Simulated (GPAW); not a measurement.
# Calculated records

### zinc-blende (SiC)₁₋ₓ(GeC)ₓ at x = 0: the C K absorption edge

The structure is cubic, space group F-43m (No. 216). The conventional cell has a = 4.360 Å, b = 4.360 Å, c = 4.360 Å, α = 90.00°, β = 90.00°, γ = 90.00°. Nearest to Si lie 4 C at 1.89 Å. C has 4 Si at 1.89 Å nearest. 16-atom zinc-blende cell, 0 of 8 Si sites taken by Ge at random, lattice constants typed for the ends and interpolated (Vegard). Farther neighbours are not listed.

- method: X-ray absorption from dipole matrix elements to empty bands, plane-wave PAW PBE (and 1 further level or step)
- program: GPAW 26.7.0
- settings of one run: absorber element C, edge K, core hole XCH, cutoff 500 eV, 3×3×3 k-mesh, smearing width 0.04 eV, charge keyword -1 e, hole distance 6.166 Å, k mesh spectrum 5×5×5, empty bands 87, core width tabulated 0.0868 eV
- cost: 5 runs, 2.4 min in all on 4 MPI ranks of Arm Neoverse V1, shared host (the runs of this entry)
- notes: The mesh is coarse (0.25 Å⁻¹ between points), so small maxima may be mesh ripples.
- absorber and edge: C K, atom 2 of the ground-state input (counted from 1)
- surroundings: 4 Si at 1.89 Å (tetrahedral)
- highest intensity below 16 eV: 8.3 eV above the zero, height 2.23
- photon energy of the zero, with the added terms: 283.2 eV (raw 289.9 eV; uncertain by a few eV)

The C K edge of atom 2, with 4 Si at 1.89 Å (tetrahedral), has its highest intensity of the first 16 eV at 8.3 eV above the zero, near 291 eV in photon energy (uncertain by a few eV), 2.2 times the mean level of the first 20 eV (Gaussian full width 0.9 eV up to 4 eV, rising linearly to 3.5 eV at 25 eV). The holes are only 6.2 Å apart, so the shape is probably not converged with cell size; no larger cell was run here.

[Hosts, paths, dates, database ids (printed as entryN), source tags and the programs' standing remarks are cut or masked in the printed files.]

[Lists of maxima count a maximum above −3 eV only where it reaches 4 % of the highest in the window and stands out from its surroundings by 2 % of it (1.5 % where it reaches 55 %); shoulders and weaker maxima are passed over, and of the rest the first, up to two pre-edge ones and the few strongest are named.]
